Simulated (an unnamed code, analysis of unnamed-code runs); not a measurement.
## Na3CrCl6 (P-31c): a line between two Cl sites for an added hole

Aim: the energy barrier that a trapped hole meets when it moves from one Cl atom to another one nearby in Na3CrCl6 (P-31c). The model is a cell of 80 host atoms.

Calculated with the unnamed code; plane-wave PAW DFT, PBEsol+U; relaxation of all atoms of a supercell at fixed charge in a uniform background; PAW set soft_1.

### 1. The structure

The cell holds 80 atoms: 24 Na, 8 Cr and 48 Cl. Cell: a = 16.823 Å, b = 16.823 Å, c = 13.790 Å, α = 128.3°, β = 128.3°, γ = 89.1°. It derives from Na3CrCl6 (space group P-31c). Nearest the centre at fractional (0.500, 0.500, 0.500): Cl56 at 1.93 Å, Cl65 at 1.93 Å, Na10 at 2.03 Å, Na19 at 2.03 Å, Cl42 at 3.13 Å, Cl71 at 3.13 Å, Cr25 at 3.58 Å, Cr32 at 3.58 Å.

Hubbard terms: Cr d 4.0 eV, Cl p 6.0 eV. They were chosen, not fitted, to curb self-interaction in the shells named, the trial site's among them. The two sites are Cl65 and Cl56. The cell's shortest repeat is 13.6 Å. The host's moments were started antiferromagnetic in the unit cell, high spin.

### 2. The cell without the carrier

The neutral cell is relaxed first, from small random displacements, so that bond lengths and moments with the carrier can be set beside those of a relaxed cell without it.

Contents of neutral.relax/input.yaml:

```yaml
crystal:
  lattice:
    - [-10.22000688, 5.90052378, 11.98887651]
    - [10.22000688, -5.90052378, 11.98887651]
    - [3.40666899, 5.90052372, -11.98887651]
  atoms:
    - { symbol: Na, position: [0.375, 0.375, 0.0] }
    - { symbol: Na, position: [0.375, 0.875, 0.5] }
    - { symbol: Na, position: [0.875, 0.375, 0.5] }
    - { symbol: Na, position: [0.875, 0.875, 0.0] }
    - { symbol: Na, position: [0.125, 0.125, 0.0] }
    - { symbol: Na, position: [0.125, 0.625, 0.5] }
    - { symbol: Na, position: [0.625, 0.125, 0.5] }
    - { symbol: Na, position: [0.625, 0.625, 0.0] }
    - { symbol: Na, position: [0.395002, 0.061668, 0.0] }
    - { symbol: Na, position: [0.395002, 0.561668, 0.5] }
    - { symbol: Na, position: [0.895002, 0.061668, 0.5] }
    - { symbol: Na, position: [0.895002, 0.561668, 0.0] }
    - { symbol: Na, position: [0.188332, 0.354998, 0.5] }
    - { symbol: Na, position: [0.188332, 0.854998, 0.0] }
    - { symbol: Na, position: [0.688332, 0.354998, 0.0] }
    - { symbol: Na, position: [0.688332, 0.854998, 0.5] }
    - { symbol: Na, position: [0.104998, 0.438332, 0.0] }
    - { symbol: Na, position: [0.104998, 0.938332, 0.5] }
    - { symbol: Na, position: [0.604998, 0.438332, 0.5] }
    - { symbol: Na, position: [0.604998, 0.938332, 0.0] }
    - { symbol: Na, position: [0.311668, 0.145002, 0.5] }
    - { symbol: Na, position: [0.311668, 0.645002, 0.0] }
    - { symbol: Na, position: [0.811668, 0.145002, 0.0] }
    - { symbol: Na, position: [0.811668, 0.645002, 0.5] }
    - { symbol: Cr, position: [0.458333, 0.291667, 0.5], spin: 3.0 }
    - { symbol: Cr, position: [0.458333, 0.791667, 0.0], spin: 3.0 }
    - { symbol: Cr, position: [0.958333, 0.291667, 0.0], spin: 3.0 }
    - { symbol: Cr, position: [0.958333, 0.791667, 0.5], spin: 3.0 }
    - { symbol: Cr, position: [0.041667, 0.208333, 0.5], spin: -3.0 }
    - { symbol: Cr, position: [0.041667, 0.708333, 0.0], spin: -3.0 }
    - { symbol: Cr, position: [0.541667, 0.208333, 0.0], spin: -3.0 }
    - { symbol: Cr, position: [0.541667, 0.708333, 0.5], spin: -3.0 }
    - { symbol: Cl, position: [0.093683, 0.123015, 0.350599] }
    - { symbol: Cl, position: [0.093683, 0.623015, 0.850599] }
    - { symbol: Cl, position: [0.593683, 0.123015, 0.850599] }
    - { symbol: Cl, position: [0.593683, 0.623015, 0.350599] }
    - { symbol: Cl, position: [0.243084, 0.403717, 0.780701] }
    - { symbol: Cl, position: [0.243084, 0.903717, 0.280701] }
    - { symbol: Cl, position: [0.743084, 0.403717, 0.280701] }
    - { symbol: Cl, position: [0.743084, 0.903717, 0.780701] }
    - { symbol: Cl, position: [0.346283, 0.006916, 0.719299] }
    - { symbol: Cl, position: [0.346283, 0.506916, 0.219299] }
    - { symbol: Cl, position: [0.846283, 0.006916, 0.219299] }
    - { symbol: Cl, position: [0.846283, 0.506916, 0.719299] }
    - { symbol: Cl, position: [0.477584, 0.287618, 0.1313] }
    - { symbol: Cl, position: [0.477584, 0.787618, 0.6313] }
    - { symbol: Cl, position: [0.977584, 0.287618, 0.6313] }
    - { symbol: Cl, position: [0.977584, 0.787618, 0.1313] }
    - { symbol: Cl, position: [0.037618, 0.227584, 0.1313] }
    - { symbol: Cl, position: [0.037618, 0.727584, 0.6313] }
    - { symbol: Cl, position: [0.537618, 0.227584, 0.6313] }
    - { symbol: Cl, position: [0.537618, 0.727584, 0.1313] }
    - { symbol: Cl, position: [0.126985, 0.156317, 0.649401] }
    - { symbol: Cl, position: [0.126985, 0.656317, 0.149401] }
    - { symbol: Cl, position: [0.626985, 0.156317, 0.149401] }
    - { symbol: Cl, position: [0.626985, 0.656317, 0.649401] }
    - { symbol: Cl, position: [0.256916, 0.096283, 0.219299] }
    - { symbol: Cl, position: [0.256916, 0.596283, 0.719299] }
    - { symbol: Cl, position: [0.756916, 0.096283, 0.719299] }
    - { symbol: Cl, position: [0.756916, 0.596283, 0.219299] }
    - { symbol: Cl, position: [0.406317, 0.376985, 0.649401] }
    - { symbol: Cl, position: [0.406317, 0.876985, 0.149401] }
    - { symbol: Cl, position: [0.906317, 0.376985, 0.149401] }
    - { symbol: Cl, position: [0.906317, 0.876985, 0.649401] }
    - { symbol: Cl, position: [0.373015, 0.343683, 0.350599] }
    - { symbol: Cl, position: [0.373015, 0.843683, 0.850599] }
    - { symbol: Cl, position: [0.873015, 0.343683, 0.850599] }
    - { symbol: Cl, position: [0.873015, 0.843683, 0.350599] }
    - { symbol: Cl, position: [0.153717, 0.493084, 0.280701] }
    - { symbol: Cl, position: [0.153717, 0.993084, 0.780701] }
    - { symbol: Cl, position: [0.653717, 0.493084, 0.780701] }
    - { symbol: Cl, position: [0.653717, 0.993084, 0.280701] }
    - { symbol: Cl, position: [0.022416, 0.212382, 0.8687] }
    - { symbol: Cl, position: [0.022416, 0.712382, 0.3687] }
    - { symbol: Cl, position: [0.522416, 0.212382, 0.3687] }
    - { symbol: Cl, position: [0.522416, 0.712382, 0.8687] }
    - { symbol: Cl, position: [0.462382, 0.272416, 0.8687] }
    - { symbol: Cl, position: [0.462382, 0.772416, 0.3687] }
    - { symbol: Cl, position: [0.962382, 0.272416, 0.3687] }
    - { symbol: Cl, position: [0.962382, 0.772416, 0.8687] }
basis:
  ecutwfc: 420
  xc_grid: 2
hamiltonian:
  xc: pbesol
  hubbard:
    sites:
      - { species: Cr, l: d, u_eff: 4.0 }
      - { species: Cl, l: p, u_eff: 6.0 }
    projectors: ortho-atomic
  pseudopotentials: { kind: paw, paw: { folder: soft_1 }, xc_functional: pbe }
kpoints:
  mp_grid: { grid: [1, 1, 1] }
magnetization:
  spin_polarized: true
  initial_magnetization: 0
  spin_locking: { lock_magnetization: hard }
scf:
  occupations: { method: fermi_dirac, width: 0.01 }
  max_iter: 120
  lower_state_search: "off"
output:
  forces: true
relax:
  f_tol: 0.02
  max_steps: 70
  random_displacement: { amplitude: 0.04, seed: 5085 }
checkpoint:
  write: "../neutral.relax.run"
  compress: false
  write_wavefunctions: true
  write_every: 100000
```

The run is started by

```sh
$ dft run input.yaml --threads 8 --pin off --max-ram 17899MiB --backend cpu --events-out ev --progress --plain --runs-dir out
```

Numbers of over 12 decimals in the logs are rounded to 6 here.

The log of the run:

```text
[... repeated set-up lines and file paths are left out, and long positions are rounded to six places ...]
Engine: dft, aarch64-unknown-linux-gnu
Pseudopotentials: kind: paw
Pseudopotential: Na, paw, valence charge 9, recommended cutoff 420 eV (normal), soft_1/Na.paw
Pseudopotential: Cr, paw, valence charge 14, recommended cutoff 420 eV (normal), soft_1/Cr.paw
Pseudopotential: Cl, paw, valence charge 7, recommended cutoff 420 eV (normal), soft_1/Cl.paw
Functional definition: PBEsol
  exchange = pbesol_x
  correlation = pbesol_c
Crystal: 80 atoms, lattice volume = 1927.920 Å³
Basis set: ecut = 420 eV, 37673 PW (Γ), exchange–correlation on 240×240×192 points (8 copies of the dense FFT grid, shifted against one another)
Bands: 412, of which v1, the nominal top of the filled ones, is band 332 counted from 1 (331 counted from 0)
Symmetry: 1 space group operations
k-points: 1
Non-local potential: Na, projectors of the file, l = 0: 3, l = 1: 2, l = 2: 1
Non-local potential: Cr, projectors of the file, l = 0: 3, l = 1: 2, l = 2: 3, l = 3: 1
Non-local potential: Cl, projectors of the file, l = 0: 2, l = 1: 2, l = 2: 1
PAW form: soft (Blöchl's): semilocal exchange-correlation on the pseudo side does not see the compensation charge
PAW frozen core: Na, regenerated for the run's functional, and the local potential with it (the file was generated under x = pbe(κ = 0.804, μ = 0.219515), c = pbe(β = 0.066725))
PAW frozen core: Cr, regenerated for the run's functional, and the local potential with it (the file was generated under x = pbe(κ = 0.804, μ = 0.219515), c = pbe(β = 0.066725))
[...]
[... 10 atoms left out ...]
  atom  56  Cl     0.00082151     0.00456256    -0.00145763
  [... 8 atoms left out ...]
  atom  65  Cl     0.00177343    -0.00326603     0.00607896
[...]
atom  71  Cl    -0.00023394     0.00512613     0.00084055
[...]
atom  76  Cl    -0.00142225    -0.00118027     0.00174546
[...]
max |Σ_I F_I| component: 1.02e-5 eV/Å
--- Band table (eV) ---
  k-point 0 ↑: bands = ["-72.4190", "-72.4169", "-72.4167", "-72.4154", [... 404 left out ...] "10.4209", "10.4394", "10.5230", "10.5396"]
  k-point 0 ↓: bands = ["-72.4180", "-72.4151", "-72.4135", "-72.4133", [... 404 left out ...] "10.4226", "10.4389", "10.5230", "10.5391"]
Occupation matrices written to <dir>
--- Relaxed structure (4 steps of the walk, 4 accepted, 0 SCFs on fresh bases) ---
  F+E_penalty+E_count = -113188.94574916 eV   max|allowed force component| = 9.455e-3 eV/Å
  atoms:
    - { symbol: Na, position: [0.375209, 0.375021, 0.000835] }
    - { symbol: Na, position: [0.374798, 0.874391, 0.499896] }
[...]
- { symbol: Na, position: [0.394622, 0.560904, 0.499645] }
[...]
- { symbol: Na, position: [0.605273, 0.438380, 0.499687] }
[...]
- { symbol: Cr, position: [0.458608, 0.291826, 0.500214] }
[...]
- { symbol: Cr, position: [0.542049, 0.708490, 0.500565] }
[...]
- { symbol: Cl, position: [0.345107, 0.507295, 0.218619] }
[...]
- { symbol: Cl, position: [0.479633, 0.288973, 0.134450] }
[...]
- { symbol: Cl, position: [0.627066, 0.654848, 0.648127] }
    [... 8 atoms left out ...]
    - { symbol: Cl, position: [0.372754, 0.344342, 0.351043] }
    [... 5 atoms left out ...]
    - { symbol: Cl, position: [0.654859, 0.493468, 0.781670] }
    [... 4 atoms left out ...]
    - { symbol: Cl, position: [0.520806, 0.710572, 0.865815] }
    [... 4 atoms left out ...]
[key lines of the parts left out:]
SCF converged after 4 iterations
Magnetization: 0.0000 μB (332.0000 up, 332.0000 down)
Free energy (F): -113188.945749 eV
Fermi energy:    0.524754 (↑ 0.524137, ↓ 0.525429) eV
```

It took 94 s on 8 threads of Arm Neoverse V2, shared host; peak memory 4.7 GiB.

The largest displacement from an ideal site is 0.029 Å.

(Part 1 of 3 ends here.)

[Logs are printed without paths, hosts, clocks, repeated set-up lines and the standing remarks that a program may print on its own settings, such as how far it seeks lower states.]

[Hosts, paths, dates, database ids (printed as entryN), source tags and the programs' standing remarks are cut or masked in the printed files.]
